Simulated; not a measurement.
**Simulated STM of Pt(311)**

Aim: Tersoff-Hamann images and vacuum spectra of Pt(311).

Method: plane-wave DFT, PBEsol, built-in PAW, in the first sound run; inputs show where later runs differ.

## (1) Set-up

The cell holds 8 atoms: 8 Pt. Cell: a = 2.772 Å, b = 4.801 Å, c = 25.273 Å, α = 90.0°, β = 90.0°, γ = 106.8°. Vacuum lies along c.

## (2) Relaxation

The structure is relaxed first, because levels and dipoles at a surface follow the positions of the outer atoms.

File input.yaml:

```yaml
crystal:
  lattice:
    - [2.77185858, 0.0, 0.0]
    - [-1.38592929, 4.59660744, 0.0]
    - [0.0, 0.0, 25.2734712952]
  atoms:
    - { symbol: Pt, position: [0.81818182, 0.63636364, 0.336321034] }
    - { symbol: Pt, position: [0.09090909, 0.18181818, 0.3830864529] }
    - { symbol: Pt, position: [0.36363636, 0.72727273, 0.4298518717] }
    - { symbol: Pt, position: [0.63636364, 0.27272727, 0.4766172906] }
    - { symbol: Pt, position: [0.90909091, 0.81818182, 0.5233827094] }
    - { symbol: Pt, position: [0.18181818, 0.36363636, 0.5701481283] }
    - { symbol: Pt, position: [0.45454545, 0.90909091, 0.6169135471] }
    - { symbol: Pt, position: [0.72727273, 0.45454545, 0.663678966] }
kpoints:
  mp_grid: { grid: [10, 6, 1] }
hamiltonian:
  xc: pbesol
scf:
  occupations: { method: fermi_dirac, width: 0.1 }
  convergence: { dr2_threshold: 1.0e-08 }
efield:
  axis: 3
  dipole_correction: true
  ramp_position: 0.97
  ramp_width: 0.06
relax:
  f_tol: 0.015
  max_steps: 90
  constraints: [{ sites: [0, 1] }]
output:
  write_potential: true
  write_density: true
  volumetric_format: npy
```

On the command line:

```
> dft run input.yaml --threads 4 --pin off --max-ram 12288MiB --backend cpu --events-out ev --progress --plain --runs-dir out
```

Numbers of over 12 decimals in the logs are rounded to 6 here.

The program printed:

```text
Warning: crystal.symmetry: narrowed to the stabiliser of the k-point mesh — unitary ops 2 → 1; excluded 1 operation that carries a point of the 10×6×1 mesh (shift [0, 0, 0]) off the mesh (the run samples exactly the mesh kpoints.mp_grid names, as under crystal.symmetry.detect: false, and its converged state has the mesh's symmetry, not the crystal's; ε∞, the Born charges and the force constants of a linear response (`dielectric:` by the response, `phonons.method: dfpt`) are averaged over those of the crystal's operations that the state keeps within a tolerance, where `mesh_tensors`, `unaveraged_element` or `gamma_mean_max_change_ev_ang2` stands beside them; [rest of the remark cut]
Engine: dft, aarch64-unknown-linux-gnu
Pseudopotentials: kind: paw
Pseudopotential: Pt, paw, valence charge 18, recommended cutoff 420 eV (normal), Pt.paw
Functional definition: PBEsol
  exchange = pbesol_x
  correlation = pbesol_c
Crystal: 8 atoms, lattice volume = 322.013 Å³
Basis set: ecut = 420 eV, 6275 PW (Γ), exchange–correlation on 40×72×360 points (8 copies of the dense FFT grid, shifted against one another)
Bands: 87, of which v1, the nominal top of the filled ones, is band 72 counted from 1 (71 counted from 0)
Symmetry: 1 space group operations
k-points: 32 of 60 (time reversal used)
Non-local potential: Pt, projectors of the file, l = 0: 3, l = 1: 2, l = 2: 2, l = 3: 1
PAW form: soft (Blöchl's): semilocal exchange-correlation on the pseudo side does not see the compensation charge
PAW frozen core: Pt, regenerated for the run's functional, and the local potential with it (the file was generated under x = pbe(κ = 0.804, μ = 0.219515), c = pbe(β = 0.066725))
PAW one-centre angular grid: Pt, 590 points (default); XC on 64 Gauss nodes
Initial density: superposition of atomic densities (neutral atoms: chi_scale 0, normalization atom), corrected by the library's trained network
Initial wavefunctions: pseudopotential atomic-orbital guess
Functional: x = pbesol(κ = 0.804, μ = 0.123457), c = pbesol(β = 0.046)
SCF iter   1: F=—  HF=-99067.095915 eV  |F-HF|=—  |Δ(HF+E_count)|=         —  Δρ=1.11e-2  dr2=3.10e0  ethr=1.77e-3  p=0.000 e·Å  D=7.79e-14 V/Å  ΔV_dip=-0.00 eV  dr2_dipole=1.96e-7  V_vac-E_F(+/−)=5.08/5.08 eV  ⟨swp⟩=7.7  Hψ=12036  notcnv=0  defer=75
efield: sawtooth ramp at fractional position 0.9700 (set: `efield.ramp_position`, or a place that a band, a saddle search or an elastic batch's reference lends), width 0.0600; the density the first Hamiltonian is built on has a dipole p = 0.000 e·Å; the dipole correction subtracts the counter field D = 7.79e-14 V/Å, which shifts the + side's vacuum level by -0.00 eV against the − side's; the planar-averaged density in the ramp window peaks in size at 2.9e-6 e/Å³
preconditioner: auto → LDOS  [metal: Δε(μ)=0.011 eV  Ē_g=7.321 eV  σ=0.100 eV  W_gap=0.03  n_scr=60 (ndim 8)  ℏωp=18.5 eV  f_vac=0.565  D(μ)=13.65/eV (n_scr^D=110)  β→1.0]
SCF iter   2: F=—  HF=-99067.017209 eV  |F-HF|=—  |Δ(HF+E_count)|=   7.87e-2  Δρ=5.66e-3  dr2=1.48e-1  ethr=1.77e-3  p=-0.000 e·Å  D=-9.70e-6 V/Å  ΔV_dip=0.00 eV  dr2_dipole=1.61e-9  V_vac-E_F(+/−)=5.61/5.61 eV  ⟨swp⟩=2.0  Hψ=3492  notcnv=0  defer=110
SCF iter   3: F=—  HF=-99067.006718 eV  |F-HF|=—  |Δ(HF+E_count)|=   1.05e-2  Δρ=2.64e-3  dr2=6.72e-2  ethr=1.03e-4  p=0.000 e·Å  D=1.49e-5 V/Å  ΔV_dip=-0.00 eV  dr2_dipole=1.57e-6  V_vac-E_F(+/−)=5.49/5.49 eV  ⟨swp⟩=2.8  Hψ=5664  notcnv=0  defer=111
SCF iter   4: F=—  HF=-99066.999049 eV  |F-HF|=—  |Δ(HF+E_count)|=   7.67e-3  Δρ=4.41e-4  dr2=1.01e-3  ethr=4.66e-5  p=0.000 e·Å  D=8.63e-6 V/Å  ΔV_dip=-0.00 eV  dr2_dipole=8.92e-9  V_vac-E_F(+/−)=5.57/5.57 eV  ⟨swp⟩=2.0  Hψ=3798  notcnv=0  defer=111
SCF iter   5: F=—  HF=-99066.999220 eV  |F-HF|=—  |Δ(HF+E_count)|=   1.71e-4  Δρ=2.04e-4  dr2=1.99e-4  ethr=6.98e-7  p=-0.000 e·Å  D=-2.91e-6 V/Å  ΔV_dip=0.00 eV  dr2_dipole=9.85e-9  V_vac-E_F(+/−)=5.57/5.57 eV  ⟨swp⟩=2.5  Hψ=5170  notcnv=0  defer=111
SCF iter   6: F=—  HF=-99066.999232 eV  |F-HF|=—  |Δ(HF+E_count)|=   1.21e-5  Δρ=8.09e-5  dr2=5.13e-5  ethr=1.38e-7  p=0.000 e·Å  D=1.47e-6 V/Å  ΔV_dip=-0.00 eV  dr2_dipole=1.98e-9  V_vac-E_F(+/−)=5.56/5.56 eV  ⟨swp⟩=2.6  Hψ=4928  notcnv=0  defer=111
SCF iter   7: F=—  HF=-99066.999231 eV  |F-HF|=—  |Δ(HF+E_count)|=   1.11e-6  Δρ=4.48e-5  dr2=1.41e-5  ethr=3.56e-8  p=-0.000 e·Å  D=-9.12e-8 V/Å  ΔV_dip=0.00 eV  dr2_dipole=3.20e-10  V_vac-E_F(+/−)=5.56/5.56 eV  ⟨swp⟩=2.2  Hψ=3796  notcnv=0  defer=111
SCF iter   8: F=—  HF=-99066.999243 eV  |F-HF|=—  |Δ(HF+E_count)|=   1.21e-5  Δρ=1.84e-5  dr2=1.73e-6  ethr=9.79e-9  p=-0.000 e·Å  D=-7.90e-7 V/Å  ΔV_dip=0.00 eV  dr2_dipole=4.50e-10  V_vac-E_F(+/−)=5.56/5.56 eV  ⟨swp⟩=2.1  Hψ=3937  notcnv=0  defer=111
SCF iter   9: F=—  HF=-99066.999440 eV  |F-HF|=—  |Δ(HF+E_count)|=   1.97e-4  Δρ=6.98e-6  dr2=2.53e-7  ethr=1.20e-9  p=-0.000 e·Å  D=-1.55e-7 V/Å  ΔV_dip=0.00 eV  dr2_dipole=1.23e-10  V_vac-E_F(+/−)=5.56/5.56 eV  ⟨swp⟩=2.0  Hψ=3990  notcnv=0  defer=109
SCF iter  10: F=—  HF=-99066.999440 eV  |F-HF|=—  |Δ(HF+E_count)|=   4.96e-7  Δρ=1.95e-6  dr2=2.41e-8  ethr=1.75e-10  p=-0.000 e·Å  D=-6.56e-8 V/Å  ΔV_dip=0.00 eV  dr2_dipole=1.59e-12  V_vac-E_F(+/−)=5.56/5.56 eV  ⟨swp⟩=2.3  Hψ=4051  notcnv=0  defer=109
SCF iter  11: F=-99066.999440 eV  HF=-99066.999440 eV  |F-HF|=1.08e-8  |Δ(HF+E_count)|=   6.23e-8  Δρ=7.88e-7  dr2=1.84e-9  ethr=6.94e-12  p=-0.000 e·Å  D=-2.54e-8 V/Å  ΔV_dip=0.00 eV  dr2_dipole=6.26e-13  V_vac-E_F(+/−)=5.56/5.56 eV  ⟨swp⟩=10.0  Hψ=19573  notcnv=0
SCF 1 converged in 11 iterations: F = -99066.999440 eV  dr2 = 1.84e-9
  greatest PAW one-centre occupation: 1.000 electrons in one spin orbital (limit 2), on the Pt atom at site 5 (counted from 0), in its partial waves of l = 0
relax step   1: F+E_penalty+E_count = -99066.99944022 eV  Δ(F+E_penalty+E_count) = +0.000e0 eV  max|allowed force component| = 1.016e0 eV/Å  Δτ_max = 0.0000 Å  (11 SCF iters, accepted)
Initial density: handed on by an earlier stage of this run
Initial wavefunctions: those handed on with the density
SCF iter   1: F=—  HF=-99067.198117 eV  |F-HF|=—  |Δ(HF+E_count)|=         —  Δρ=1.58e-2  dr2=4.86e0  ethr=3.10e-3  p=-0.000 e·Å  D=-4.70e-7 V/Å  ΔV_dip=0.00 eV  dr2_dipole=1.61e0  V_vac-E_F(+/−)=5.51/5.51 eV  ⟨swp⟩=4.2  Hψ=6379  notcnv=0  defer=111
[...]
SCF iter   8: F=—  HF=-99067.129901 eV  |F-HF|=—  |Δ(HF+E_count)|=   3.65e-7  Δρ=7.56e-6  dr2=4.74e-7  ethr=9.59e-10  p=-0.005 e·Å  D=-2.93e-3 V/Å  ΔV_dip=0.07 eV  dr2_dipole=5.26e-9  V_vac-E_F(+/−)=5.61/5.54 eV  ⟨swp⟩=2.0  Hψ=3891  notcnv=0  defer=127
SCF iter   9: F=—  HF=-99067.129902 eV  |F-HF|=—  |Δ(HF+E_count)|=   1.16e-7  Δρ=3.96e-6  dr2=1.27e-7  ethr=1.59e-10  p=-0.005 e·Å  D=-2.92e-3 V/Å  ΔV_dip=0.07 eV  dr2_dipole=3.96e-10  V_vac-E_F(+/−)=5.61/5.54 eV  ⟨swp⟩=2.0  Hψ=3970  notcnv=0  defer=127
SCF iter  10: F=—  HF=-99067.129902 eV  |F-HF|=—  |Δ(HF+E_count)|=   5.31e-8  Δρ=1.64e-6  dr2=2.40e-8  ethr=4.26e-11  p=-0.005 e·Å  D=-2.92e-3 V/Å  ΔV_dip=0.07 eV  dr2_dipole=5.40e-10  V_vac-E_F(+/−)=5.61/5.54 eV  ⟨swp⟩=2.1  Hψ=3786  notcnv=0  defer=127
SCF iter  11: F=-99067.129902 eV  HF=-99067.129902 eV  |F-HF|=3.73e-9  |Δ(HF+E_count)|=   1.17e-8  Δρ=5.18e-7  dr2=2.12e-9  ethr=3.36e-12  p=-0.005 e·Å  D=-2.92e-3 V/Å  ΔV_dip=0.07 eV  dr2_dipole=2.55e-10  V_vac-E_F(+/−)=5.61/5.54 eV  ⟨swp⟩=9.7  Hψ=18119  notcnv=0
SCF 3 converged in 11 iterations: F = -99067.129902 eV  dr2 = 2.12e-9
relax step   3: F+E_penalty+E_count = -99067.12990167 eV  Δ(F+E_penalty+E_count) = -4.300e-2 eV  max|allowed force component| = 9.650e-2 eV/Å  Δτ_max = 0.0821 Å  (11 SCF iters, accepted)
[...]
relax step   4: F+E_penalty+E_count = -99067.13294296 eV  Δ(F+E_penalty+E_count) = -3.041e-3 eV  max|allowed force component| = 9.505e-2 eV/Å  Δτ_max = 0.0857 Å  (10 SCF iters, accepted)
[...]
relax step   5: F+E_penalty+E_count = -99067.13396677 eV  Δ(F+E_penalty+E_count) = -1.024e-3 eV  max|allowed force component| = 2.197e-2 eV/Å  Δτ_max = 0.0136 Å  (9 SCF iters, accepted)
SCF iter   1: F=—  HF=-99067.133834 eV  |F-HF|=—  |Δ(HF+E_count)|=         —  Δρ=1.81e-4  dr2=8.83e-5  ethr=4.13e-7  p=-0.006 e·Å  D=-3.45e-3 V/Å  ΔV_dip=0.09 eV  dr2_dipole=1.80e-5  V_vac-E_F(+/−)=5.63/5.54 eV  ⟨swp⟩=2.5  Hψ=4982  notcnv=0  defer=128
efield: sawtooth ramp at fractional position 0.9700 (set: `efield.ramp_position`, or a place that a band, a saddle search or an elastic batch's reference lends), width 0.0600; the density the first Hamiltonian is built on has a dipole p = -0.006 e·Å; the dipole correction subtracts the counter field D = -3.45e-3 V/Å, which shifts the + side's vacuum level by +0.09 eV against the − side's; the planar-averaged density in the ramp window peaks in size at 4.3e-6 e/Å³
preconditioner: auto → LDOS  [metal: Δε(μ)=0.005 eV  Ē_g=7.515 eV  σ=0.100 eV  W_gap=0.01  n_scr=60 (ndim 8)  ℏωp=18.5 eV  f_vac=0.569  D(μ)=14.08/eV (n_scr^D=122)  β→1.0]
SCF iter   2: F=—  HF=-99067.133811 eV  |F-HF|=—  |Δ(HF+E_count)|=   2.24e-5  Δρ=5.68e-5  dr2=1.53e-5  ethr=6.13e-8  p=-0.006 e·Å  D=-3.43e-3 V/Å  ΔV_dip=0.09 eV  dr2_dipole=1.50e-6  V_vac-E_F(+/−)=5.63/5.54 eV  ⟨swp⟩=2.8  Hψ=6316  notcnv=0  defer=128
SCF iter   3: F=—  HF=-99067.133823 eV  |F-HF|=—  |Δ(HF+E_count)|=   1.13e-5  Δρ=2.48e-5  dr2=4.35e-6  ethr=1.06e-8  p=-0.006 e·Å  D=-3.48e-3 V/Å  ΔV_dip=0.09 eV  dr2_dipole=3.52e-8  V_vac-E_F(+/−)=5.63/5.54 eV  ⟨swp⟩=2.1  Hψ=4787  notcnv=0  defer=128
SCF iter   4: F=—  HF=-99067.134021 eV  |F-HF|=—  |Δ(HF+E_count)|=   1.99e-4  Δρ=8.64e-6  dr2=3.89e-7  ethr=3.02e-9  p=-0.006 e·Å  D=-3.47e-3 V/Å  ΔV_dip=0.09 eV  dr2_dipole=1.38e-9  V_vac-E_F(+/−)=5.63/5.54 eV  ⟨swp⟩=2.1  Hψ=4086  notcnv=0  defer=128
SCF iter   5: F=—  HF=-99067.134021 eV  |F-HF|=—  |Δ(HF+E_count)|=   2.72e-8  Δρ=3.96e-6  dr2=1.30e-7  ethr=2.70e-10  p=-0.006 e·Å  D=-3.47e-3 V/Å  ΔV_dip=0.09 eV  dr2_dipole=1.46e-10  V_vac-E_F(+/−)=5.63/5.54 eV  ⟨swp⟩=2.8  Hψ=5748  notcnv=0  defer=128
SCF iter   6: F=—  HF=-99067.134021 eV  |F-HF|=—  |Δ(HF+E_count)|=   2.89e-8  Δρ=1.93e-6  dr2=2.92e-8  ethr=9.04e-11  p=-0.006 e·Å  D=-3.47e-3 V/Å  ΔV_dip=0.09 eV  dr2_dipole=6.52e-10  V_vac-E_F(+/−)=5.63/5.54 eV  ⟨swp⟩=2.0  Hψ=3934  notcnv=0  defer=128
SCF iter   7: F=-99067.134021 eV  HF=-99067.134021 eV  |F-HF|=2.91e-9  |Δ(HF+E_count)|=   1.33e-8  Δρ=7.98e-7  dr2=5.01e-9  ethr=6.94e-12  p=-0.006 e·Å  D=-3.47e-3 V/Å  ΔV_dip=0.09 eV  dr2_dipole=1.94e-10  V_vac-E_F(+/−)=5.63/5.54 eV  ⟨swp⟩=10.0  Hψ=19282  notcnv=0
SCF 6 converged in 7 iterations: F = -99067.134021 eV  dr2 = 5.01e-9
relax step   6: F+E_penalty+E_count = -99067.13402123 eV  Δ(F+E_penalty+E_count) = -5.446e-5 eV  max|allowed force component| = 2.666e-3 eV/Å  Δτ_max = 0.0020 Å  (7 SCF iters, accepted)
NSCF: frozen V_eff on 32 k-points
the band table was solved once a step of the walk had ended and its energy, with any forces and stress, was formed, with the checks that follow a solve (15098 applications of the Hamiltonian). They found nothing against the state; the energy, forces and stress were not computed again (output.eigenvalues in the input reference)
SCF converged after 7 iterations
Free energy (F): -99067.134021 eV
Harris-Foulkes:  -99067.134021 eV  (|F-HF|=2.91e-9)
Internal energy: -99066.682992 eV  (E = F + TS)
E sigma→0 (E₀):  -99066.908507 eV
Entropy (-TS):   -0.451029 eV (-56.379 meV/atom)
Fermi energy:    5.176397 eV
Dipole field:    D = -0.003451 V/Å  (p = -0.006142 e·Å, saw-weighted, corrected)
Work function:   Φ+ = 5.6304 eV   Φ− = 5.5431 eV
Levels:          The Fermi level and band energies are counted from a zero that moves with the ramp; work functions are not
--- Per-component energies (eV) ---
  E_band       = -3615.415602
  E_kinetic    = 5096.838318
  E_local      = -257646.504842  (includes V_loc(G=0)·N_el)
  E_nonlocal   = 1626.710877
  E_hartree    = 126024.223868
  E_xc         = -2076.565773
  E_vxc        = -2410.944637  (∫ρ·V_xc dr)
  E_paw        = -74531.662420  (= ΣΔE_a)
  E_vpaw       = -2329.959042  (= ΣTr[D̂ρ^β])
  E_aug_tail   = 0.001478  (compensation charges beyond the density's cutoff)
  E_efield     = 0.000011  (sawtooth field / dipole correction)
  E_vefield    = -0.013982  (∫n·V_field dr)
  E_ewald      = 102437.979642
  E_core_change = 2.295849  (= ΣΔE_core)
  E_smearing   = -0.451029  (= −TS)
  E_closure    = 0.000000  (closes the sum)
  Σ components = -99067.134021   (vs F -99067.134021, Δ=0.00e0)
--- Forces (eV/Å), atoms counted from 1 ---
  atom   1  Pt     0.00340576    -0.08659839     0.86483779
  atom   2  Pt    -0.00332704     0.08429797    -0.86634396
  atom   3  Pt    -0.00008011     0.00266628     0.00062849
  atom   4  Pt     0.00018070    -0.00067138    -0.00019974
  atom   5  Pt    -0.00005953     0.00049645     0.00052109
  atom   6  Pt    -0.00003748    -0.00062810     0.00021917
  atom   7  Pt    -0.00001736    -0.00022901    -0.00082177
  atom   8  Pt    -0.00006778     0.00067762     0.00115848
  max |Σ_I F_I| component: 1.14e-5 eV/Å
--- Band table (eV; the first three rows and the last of 32) ---
  k-point 0: bands = [... 68 lower, 4.3758, 4.6897, 4.7517, 5.0177, 5.1082, 5.2144, 5.2872, 5.4131, ... 11 higher]
  k-point 1: bands = [... 68 lower, 4.2605, 4.5225, 4.7424, 5.0424, 5.0930, 5.2333, 5.2598, 5.3954, ... 11 higher]
  k-point 2: bands = [... 68 lower, 4.4249, 4.4688, 4.6936, 4.8784, 5.0551, 5.2132, 5.2694, 5.3954, ... 11 higher]
  k-point 31: bands = [... 68 lower, 5.2506, 5.3029, 5.5144, 5.6259, 6.1639, 7.0761, 7.2777, 7.6281, ... 11 higher]
--- Relaxed structure (6 steps of the walk, 6 accepted, 0 SCFs on fresh bases) ---
  F+E_penalty+E_count = -99067.13402123 eV   max|allowed force component| = 2.666e-3 eV/Å
  atoms:
    - { symbol: Pt, position: [0.81818182, 0.63636364, 0.336321034] }
    - { symbol: Pt, position: [0.09090909, 0.18181818, 0.3830864529] }
    - { symbol: Pt, position: [0.366884, 0.734759, 0.428305] }
    - { symbol: Pt, position: [0.640952, 0.283418, 0.476248] }
    - { symbol: Pt, position: [0.913715, 0.829776, 0.522632] }
    - { symbol: Pt, position: [0.186654, 0.376377, 0.567777] }
    - { symbol: Pt, position: [0.471930, 0.947284, 0.620466] }
    - { symbol: Pt, position: [0.745500, 0.493874, 0.656246] }
```

Wall time 2.9 min (4 threads of Arm Neoverse V1, shared host); peak memory 1.2 GiB.

The steps of the relaxation:

| step | energy less that of the first step (eV) | largest force component (eV/Å) |
| --- | --- | --- |
| 1 | 0.0000 | 1.0164 |
| 2 | -0.0875 | 0.9653 |
| 3 | -0.1305 | 0.0965 |
| 4 | -0.1335 | 0.0951 |
| 5 | -0.1345 | 0.0220 |
| 6 | -0.1346 | 0.0027 |

The atoms that moved most (Å):

| atom | dx | dy | dz | length |
| --- | --- | --- | --- | --- |
| Pt8 | -0.004 | 0.181 | -0.188 | 0.261 |
| Pt7 | -0.005 | 0.176 | 0.090 | 0.197 |
| Pt6 | -0.004 | 0.059 | -0.060 | 0.084 |
| Pt5 | -0.003 | 0.053 | -0.019 | 0.057 |
| Pt3 | -0.001 | 0.034 | -0.039 | 0.052 |
| Pt4 | -0.002 | 0.049 | -0.009 | 0.050 |

Numbers from this step:

```yaml
energy_at_zero_smearing: -99066.9085 eV
work_function_upper_face: 5.630 eV
work_function_lower_face: 5.543 eV
dipole_along_the_normal: -0.006142 e·Å
step_between_the_vacuum_levels: 0.08723 eV
```

The relaxation took 6 steps and lowered the energy by 0.13 eV; the largest force on the free atoms ends at 0.0027 eV/Å.

The work function of the upper face is 5.63 eV.

(Part 1 of 4 ends here.)

[Logs are printed without paths, hosts, clocks, repeated set-up lines and the standing remarks that a program may print on its own settings, such as how far it seeks lower states.]

[Hosts, paths, dates, database ids (printed as entryN), source tags and the programs' standing remarks are cut or masked in the printed files.]
